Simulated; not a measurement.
# The 1T-PdTe2 bilayer (AA) under a gate

Wanted: Fermi level and gate voltage of the 1T-PdTe2 bilayer (AA) as it is charged.

Calculated with an electronic-structure code; plane-wave DFT, PBE-D3(BJ), built-in PAW.

Most raw output is cut from this account.

## 1. The starting structure

The cell holds 6 atoms: 4 Te and 2 Pd. Cell: a = 4.030 Å, b = 4.030 Å, c = 47.782 Å, α = 90.0°, β = 90.0°, γ = 120.0°. Regions: layer 1: 1T-PdTe2, 3 atoms (2 Te and 1 Pd); layer 2: 1T-PdTe2, 3 atoms (2 Te and 1 Pd). Vacuum lies along c.

## 2. Relaxing the slab

The starting cell is a guess, so the in-plane lattice and the atoms are relaxed first, with the slab cut off from its images along the normal.

The input, input.yaml:

```yaml
crystal:
  lattice:
    - [4.03, 0.0, 0.0]
    - [-2.015, 3.4900823773, 0.0]
    - [0.0, 0.0, 47.7819959333]
  atoms:
    - { symbol: Te, position: [0.6666666667, 0.3333333333, 0.4122891816] }
    - { symbol: Pd, position: [0.0, 0.0, 0.4388786733] }
    - { symbol: Te, position: [0.3333333333, 0.6666666667, 0.465468165] }
    - { symbol: Te, position: [0.6666666667, 0.3333333333, 0.534531835] }
    - { symbol: Pd, position: [0.0, 0.0, 0.5611213267] }
    - { symbol: Te, position: [0.3333333333, 0.6666666667, 0.5877108184] }
  periodic: [true, true, false]
kpoints:
  mp_grid: { grid: [12, 12, 1] }
hamiltonian:
  xc: pbe
  dispersion: d3bj
scf:
  occupations: { method: fermi_dirac, width: 0.05 }
  convergence: { dr2_threshold: 1.0e-09 }
relax:
  f_tol: 0.004
  max_steps: 90
  cell: {}
output:
  write_potential: true
  write_density: true
  volumetric_format: npy
```

On the command line:

```console
dft run input.yaml --threads 4 --pin off --max-ram 16384MiB --backend cpu --events-out ev --progress --plain --runs-dir out
```

Wall time 3.3 min (4 threads of Arm Neoverse N1, shared host); peak memory 1.5 GiB; 13 min of CPU time.

Step by step:

```
step  energy less that of the first step (eV)  largest force component (eV/Å)  volume (Å³)
   1                                   0.0000                          1.1398       672.06
   2                                  -0.2384                          0.4911       672.92
   3                                  -0.4462                          0.1710       658.45
   4                                  -0.4450                          0.4858       652.99
   5                                  -0.4824                          0.0740       656.89
   6                                  -0.4890                          0.0251       658.34
   7                                  -0.4896                          0.0141       660.46
   8                                  -0.4898                          0.0036       662.78
  9*                                  -0.4892                          0.0035       662.78
```

Relaxation steps marked * repeat the geometry before them on a plane-wave basis chosen anew for their cell, so energy and pressure can jump there. Relaxation step 4 was tried and not accepted.

Forces are held to the 12 operations that the run works with; a distortion that breaks them can't arise in this run.

```
cell as run  before  after  change
      a (Å)   4.030  4.002  -0.7 %
      b (Å)   4.030  4.002  -0.7 %
```

The atoms that moved most (Å, along periodic axes as changes of fractional coordinates times the final cell, across vacuum about the mean position):

```
atom     dx     dy      dz  length
 Te4  0.000  0.000  -0.464   0.464
 Te3  0.000  0.000   0.464   0.464
 Pd5  0.000  0.000  -0.368   0.368
 Pd2  0.000  0.000   0.368   0.368
 Te6  0.000  0.000  -0.226   0.226
 Te1  0.000  0.000   0.226   0.226
```

Final coordinates:

```xyz
6
Lattice="4.0021 0.0000 0.0000 -2.0010 3.4659 0.0000 0.0000 0.0000 47.7820" Properties=species:S:1:pos:R:3
Te    2.0010    1.1553   19.9259
Pd    0.0000    0.0000   21.3382
Te    0.0000    2.3106   22.7054
Te    2.0010    1.1553   25.0766
Pd    0.0000    0.0000   26.4438
Te    0.0000    2.3106   27.8561
```

Numbers from this step:

```
energy at zero smearing : -41869.7177 eV
```

The lattice constant a goes from 4.030 to 4.002 Å.

## 3. Gated layer, added electrons 0, start network

The slab is cut off from its images along the normal. A charged sheet stands for each gate, the layer takes the opposite charge, and a barrier ahead of the sheet keeps electrons from leaking to it. The uncharged case sets the zero; a dense mesh is needed because few carriers fill a small part of the zone.

The cell differs from the one that the last finished run ended in (c 47.782 → 46.330 Å).

The input, input.yaml:

```yaml
crystal:
  lattice:
    - [4.002086028, 0.0, 0.0]
    - [-2.001043014, 3.4659081684, 0.0]
    - [0.0, 0.0, 46.3301631305]
  atoms:
    - { symbol: Te, position: [0.6666666667, 0.3333333333, 0.4144168443] }
    - { symbol: Pd, position: [0.0, 0.0, 0.4449006076] }
    - { symbol: Te, position: [0.3333333333, 0.6666666667, 0.4744100046] }
    - { symbol: Te, position: [0.6666666667, 0.3333333333, 0.5255899954] }
    - { symbol: Pd, position: [0.0, 0.0, 0.5550993924] }
    - { symbol: Te, position: [0.3333333333, 0.6666666667, 0.5855831557] }
  periodic: [true, true, false]
  symmetry: { detect: true }
kpoints:
  mp_grid: { grid: [42, 42, 1] }
  band_path:
    path: [[0, 0, 0], [0.5, 0, 0], [0.33333333, 0.33333333, 0], [0, 0, 0]]
    npoints: 16
hamiltonian:
  xc: pbe
  dispersion: d3bj
scf:
  occupations: { method: fermi_dirac, width: 0.02585 }
  convergence: { dr2_threshold: 1.0e-10 }
output:
  forces: true
  eigenvalues: true
  dos: { projected: true, e_range: [-3, 3], de: 0.01 }
  write_potential: true
  write_density: true
  volumetric_format: npy
  elf: true
external_charges:
  - { charge: 0, barrier: 10, axis: 3, height: 30.63, sigma: 0.25 }
```

Wall time 9.1 min (4 threads); peak memory 4 GiB.

Numbers from this step:

| Property | Result |
| --- | --- |
| energy at zero smearing | -41869.7090 eV |
| potential beyond the upper barrier and gate, less the barrier, from the Fermi level | 4.544 eV |

Running mean over a fixed 2.8 Å (it still follows the layers) of the planar mean; beyond a gate it holds the 10 eV model barrier. Electron's electrostatic potential energy less the Fermi level against z:

z (Å), electron's electrostatic potential energy less the Fermi level (eV) and a bar from the least value:
```
        4        4.6 ###############
        5        4.6 ###############
        6        4.6 ###############
        7        4.6 ###############
        8        4.6 ###############
        9        4.6 ###############
       10        4.6 ###############
       11        4.6 ###############
       12        4.6 ###############
       13        4.6 ###############
       14        4.6 ###############
       15        4.6 ###############
       16        4.6 ###############
       17        3.9 ##############
       18        2.0 ###########
       19       -1.4 ######
       20       -4.8 
       21       -5.1 
       22       -3.0 ###
       23       -0.9 ######
       24       -2.1 #####
       25       -4.8 
       26       -5.1 
       27       -2.8 ###
       28        1.2 ##########
       29        3.2 #############
       30        7.2 ###################
       31       10.9 ########################
       32       14.2 #############################
       33       14.5 ##############################
       34       14.5 ##############################
       35       14.5 ##############################
       36       14.5 ##############################
       37       14.5 ##############################
       38       14.5 ##############################
       39       14.5 ##############################
       40       14.5 ##############################
       41       14.5 ##############################
       42       14.5 ##############################
```

The density of states has structure finer than the step of the table below, so its rows give means over 0.2 eV, whole bins alone (the curve runs from -3 to 1.99 eV). Peaks (eV: height): -2.97: 11.7, -2.56: 9.93, -1.77: 9.96, 0.11: 7.64, 0.79: 9.65, 1.32: 8.95, 1.75: 11.0.

Density of states against energy, zero at the Fermi level; means over each step:

energy (eV), density of states (states/eV a cell) and a bar from the least value:
```
     -2.8        5.8 #######################
     -2.6        6.5 ############################
     -2.4        6.2 ##########################
     -2.2        5.0 ##################
     -2.0        4.2 #############
     -1.8        6.9 ##############################
     -1.6        4.1 #############
     -1.4        3.8 ###########
     -1.2        4.9 ##################
     -1.0        4.1 #############
     -0.8        2.9 #####
     -0.6        2.5 ###
     -0.4        2.0 
     -0.2        2.5 ###
      0.0        3.0 ######
      0.2        4.8 #################
      0.4        3.3 ########
      0.6        2.8 #####
      0.8        5.5 ######################
      1.0        2.1 
      1.2        3.8 ###########
      1.4        4.7 ################
      1.6        5.4 #####################
      1.8        6.0 #########################
```

Projected DOS per atom over height of the atomic layer and energy from the Fermi level. Layers: Te Pd Te Te Pd Te from below.

Ten even steps from '_' (0.10 states/eV) to '@' (2.18 states/eV), each cell a mean:
```
..__::::__..
==..####..==
::..====..::
::..----..::
::__....__::
==..----..==
::__....__::
==........==
--........--
::__....__::
::__....__::
::__....__::
--__::::__--
++..----..++
==..::::..==
--..::::..--
**::====::**
--::::::::--
----::::----
==**----**==
--**----**--
::@@::::@@::
```
Columns: height of the atomic layer (Å) from 19.2 to 27.1 (not evenly spaced); rows upwards: energy from the Fermi level (eV) from -2.98 to 1.97.

The electronic bands at the labelled points (eV, zero at the Fermi level):

```
  point  band 47  band 48  band 49  band 50  band 51  band 52  band 53  band 54
      Γ    -0.58     0.00     0.00     0.83     1.24     1.24     1.81     1.81
halfway    -1.33    -1.27    -0.75    -0.17    -0.07     0.86     1.49     1.79
      M    -2.62    -2.32    -1.89    -0.97     0.55     0.77     1.38     1.90
halfway    -2.55    -2.17    -1.73    -1.32     0.29     0.60     1.05     1.77
      K    -2.45    -2.03    -1.80    -1.80    -0.03    -0.03     1.58     1.58
halfway    -1.46    -1.30    -1.10    -0.48     0.44     0.74     0.83     1.88
      Γ    -0.58     0.00     0.00     0.83     1.24     1.24     1.81     1.81
```

ELF in the ca plane at fractional y = 0.000, with atoms of Pd within 0.2 Å of it. It is the smooth field of the valence electrons, not physical close to the nuclei.

Values, 6 rows by 16 columns, each cell a mean:
```
0.00 0.00 0.00 0.00 0.00 0.01 0.06 0.20 0.44 0.42 0.18 0.05 0.18 0.42 0.44 0.20
0.00 0.00 0.00 0.00 0.01 0.08 0.33 0.45 0.29 0.30 0.40 0.18 0.40 0.30 0.29 0.45
0.00 0.00 0.00 0.00 0.02 0.24 0.63 0.56 0.35 0.38 0.53 0.37 0.53 0.38 0.35 0.56
0.00 0.00 0.00 0.00 0.02 0.20 0.58 0.56 0.33 0.37 0.53 0.33 0.53 0.37 0.33 0.56
0.00 0.00 0.00 0.00 0.00 0.04 0.22 0.35 0.31 0.31 0.32 0.12 0.32 0.31 0.31 0.35
0.00 0.00 0.00 0.00 0.00 0.01 0.04 0.19 0.45 0.44 0.16 0.04 0.16 0.44 0.45 0.19
```
Columns run along c (16.0 Å, from fractional 0.26 to 0.60 of the cell), rows up along a (4.0 Å). Atoms in or near the plane, at fractional coordinates: Pd at (0.44, 0.00), Pd at (0.56, 0.00).

Valence density in the ca plane at fractional y = 0.000, with atoms of Pd within 0.2 Å of it. It is the smooth field of the valence electrons, not physical close to the nuclei.

Ten steps, logarithmic in the rise over the least value, from '0' (0 e/Å³) to '9' (13 e/Å³), each cell a mean:
```
00000000000000000000126899631000001268997310
00000000000000000000124677421100001246774211
00000000000000000001122343221110111223432211
00000000000000000011222222222111112222222222
00000000000000000112222111222221122221112222
00000000000000000112222111222221122221112222
00000000000000000012222111222211122222112222
00000000000000000011122222222111111222222221
00000000000000000001123565321100011234653211
00000000000000000000125898521000001257986310
00000000000000000000126999731000001369997310
```
Columns run along c (16.0 Å, from fractional 0.26 to 0.60 of the cell), rows up along a (4.0 Å). Atoms in or near the plane, at fractional coordinates: Pd at (0.44, 0.00), Pd at (0.56, 0.00).

Electrostatic potential energy in the ca plane at fractional y = 0.000, with atoms of Pd within 0.2 Å of it. With pseudopotentials it is smooth inside the atoms' cores, unlike the true potential.

Values in eV, 6 rows by 16 columns, each cell a mean:
```
  0   0   0   0   0   0  -1  -3 -38 -33  -3  -1  -3 -33 -38  -3
  0   0   0   0   0   0  -2  -4  -9  -9  -4  -2  -4  -9  -9  -4
  0   0   0   0   0   0  -3  -9  -4  -5  -9  -4  -9  -5  -4  -9
  0   0   0   0   0   0  -3  -8  -4  -5  -8  -4  -8  -5  -4  -8
  0   0   0   0   0   0  -1  -3 -16 -14  -3  -2  -3 -14 -16  -3
  0   0   0   0   0   0   0  -4 -42 -38  -3  -1  -3 -38 -42  -4
```
Columns run along c (16.0 Å, from fractional 0.26 to 0.60 of the cell; values clipped at the 3rd and 97th percentile), rows up along a (4.0 Å). Atoms in or near the plane, at fractional coordinates: Pd at (0.44, 0.00), Pd at (0.56, 0.00).

There is no gap.

## 4. Gated layer, added electrons 1×10¹³ per cm², start atoms

input.yaml, the sections that differ from step 3:

```yaml
total_charge: -0.013871
kpoints:
  mp_grid: { grid: [42, 42, 1] }
output:
  forces: true
  eigenvalues: true
  write_potential: true
  write_density: true
  volumetric_format: npy
external_charges:
  - { charge: 0, barrier: 10, axis: 3, height: 30.63, sigma: 0.25 }
  - { charge: 0.013871, axis: 3, height: 32.13, sigma: 0.5 }
# crystal, hamiltonian, scf: as in step 3
```

It took 10 min on 4 threads; peak memory 4.1 GiB.

Numbers from this step:

```
energy at zero smearing                                                             : -41869.7677 eV
potential beyond the upper barrier and gate, less the barrier, from the Fermi level : 3.879 eV
```

Against the uncharged case this takes +0.67 V.

## 5. Gated layer, added electrons 3×10¹³ per cm², start atoms

Changes to input.yaml since step 4:

```diff
@@ -14,3 +14,3 @@
   symmetry: { detect: true }
-total_charge: -0.013871
+total_charge: -0.041613
 kpoints:
@@ -31,2 +31,2 @@
   - { charge: 0, barrier: 10, axis: 3, height: 30.63, sigma: 0.25 }
-  - { charge: 0.013871, axis: 3, height: 32.13, sigma: 0.5 }
+  - { charge: 0.041613, axis: 3, height: 32.13, sigma: 0.5 }
```

It took 13 min on 4 threads; peak memory 4.1 GiB.

Against the uncharged case this takes +1.98 V.

## 6. Gated layer, added electrons 6×10¹³ per cm², start atoms

Changes to input.yaml since step 5:

```diff
@@ -14,3 +14,3 @@
   symmetry: { detect: true }
-total_charge: -0.041613
+total_charge: -0.083225
 kpoints:
@@ -31,2 +31,2 @@
   - { charge: 0, barrier: 10, axis: 3, height: 30.63, sigma: 0.25 }
-  - { charge: 0.041613, axis: 3, height: 32.13, sigma: 0.5 }
+  - { charge: 0.083225, axis: 3, height: 32.13, sigma: 0.5 }
```

Wall time 11 min (4 threads); peak memory 4.1 GiB.

Against the uncharged case this takes +3.91 V.

## 7. Gated layer, added electrons 10×10¹³ per cm², start atoms

Changes to input.yaml since step 6:

```diff
@@ -14,3 +14,3 @@
   symmetry: { detect: true }
-total_charge: -0.083225
+total_charge: -0.138709
 kpoints:
@@ -31,2 +31,2 @@
   - { charge: 0, barrier: 10, axis: 3, height: 30.63, sigma: 0.25 }
-  - { charge: 0.083225, axis: 3, height: 32.13, sigma: 0.5 }
+  - { charge: 0.138709, axis: 3, height: 32.13, sigma: 0.5 }
```

Run time: 12 min. Hardware: 4 threads; peak memory 4 GiB; 50 min of CPU time.

Running mean over a fixed 2.8 Å (it still follows the layers) of the planar mean; beyond a gate it holds the 10 eV model barrier. The electron's electrostatic potential energy less the Fermi level by z:

```
z (Å)  electron's electrostatic potential energy less the Fermi level (eV)
    4                                                                 4.63
    5                                                                 4.63
    6                                                                 4.63
    7                                                                 4.63
    8                                                                 4.63
    9                                                                 4.63
   10                                                                 4.63
   11                                                                 4.63
   12                                                                 4.63
   13                                                                 4.63
   14                                                                 4.63
   15                                                                 4.63
   16                                                                 4.58
   17                                                                 3.91
   18                                                                 2.02
   19                                                                -1.38
   20                                                                -4.78
   21                                                                -5.08
   22                                                                -2.96
   23                                                               -0.898
   24                                                                -2.14
   25                                                                -4.79
   26                                                                -5.10
   27                                                                -2.91
   28                                                                0.826
   29                                                                 1.98
   30                                                                 4.52
   31                                                                 6.61
   32                                                                 8.61
   33                                                                 8.31
   34                                                                 8.16
   35                                                                 8.15
   36                                                                 8.15
   37                                                                 8.15
   38                                                                 8.15
   39                                                                 8.15
   40                                                                 8.15
   41                                                                 8.15
   42                                                                 8.15
```

Against the uncharged case this takes +6.39 V.

## 8. Gated layer, added electrons -1×10¹³ per cm², start atoms

Changes to input.yaml since step 7:

```diff
@@ -14,3 +14,3 @@
   symmetry: { detect: true }
-total_charge: -0.138709
+total_charge: 0.013871
 kpoints:
@@ -31,2 +31,2 @@
   - { charge: 0, barrier: 10, axis: 3, height: 30.63, sigma: 0.25 }
-  - { charge: 0.138709, axis: 3, height: 32.13, sigma: 0.5 }
+  - { charge: -0.013871, axis: 3, height: 32.13, sigma: 0.5 }
```

It took 9.8 min on 4 threads; peak memory 4 GiB.

Against the uncharged case this takes -0.67 V.

## 9. Gated layer, added electrons -3×10¹³ per cm², start atoms

Changes to input.yaml since step 8:

```diff
@@ -14,3 +14,3 @@
   symmetry: { detect: true }
-total_charge: 0.013871
+total_charge: 0.041613
 kpoints:
@@ -31,2 +31,2 @@
   - { charge: 0, barrier: 10, axis: 3, height: 30.63, sigma: 0.25 }
-  - { charge: -0.013871, axis: 3, height: 32.13, sigma: 0.5 }
+  - { charge: -0.041613, axis: 3, height: 32.13, sigma: 0.5 }
```

Run time: 9.4 min. Hardware: 4 threads; peak memory 4 GiB.

Against the uncharged case this takes -2.02 V.

(Part 1 of 2 ends here.)

[Logs are printed without paths, hosts, clocks, repeated set-up lines and the standing remarks that a program may print on its own settings, such as how far it seeks lower states.]

[Hosts, paths, dates, database ids (printed as entryN), source tags and the programs' standing remarks are cut or masked in the printed files.]

[Maps of the electrostatic potential energy from the program leave out the sawtooth potential of an applied field or a dipole correction, so their vacuum need not be flat; planar profiles and work functions include it.]
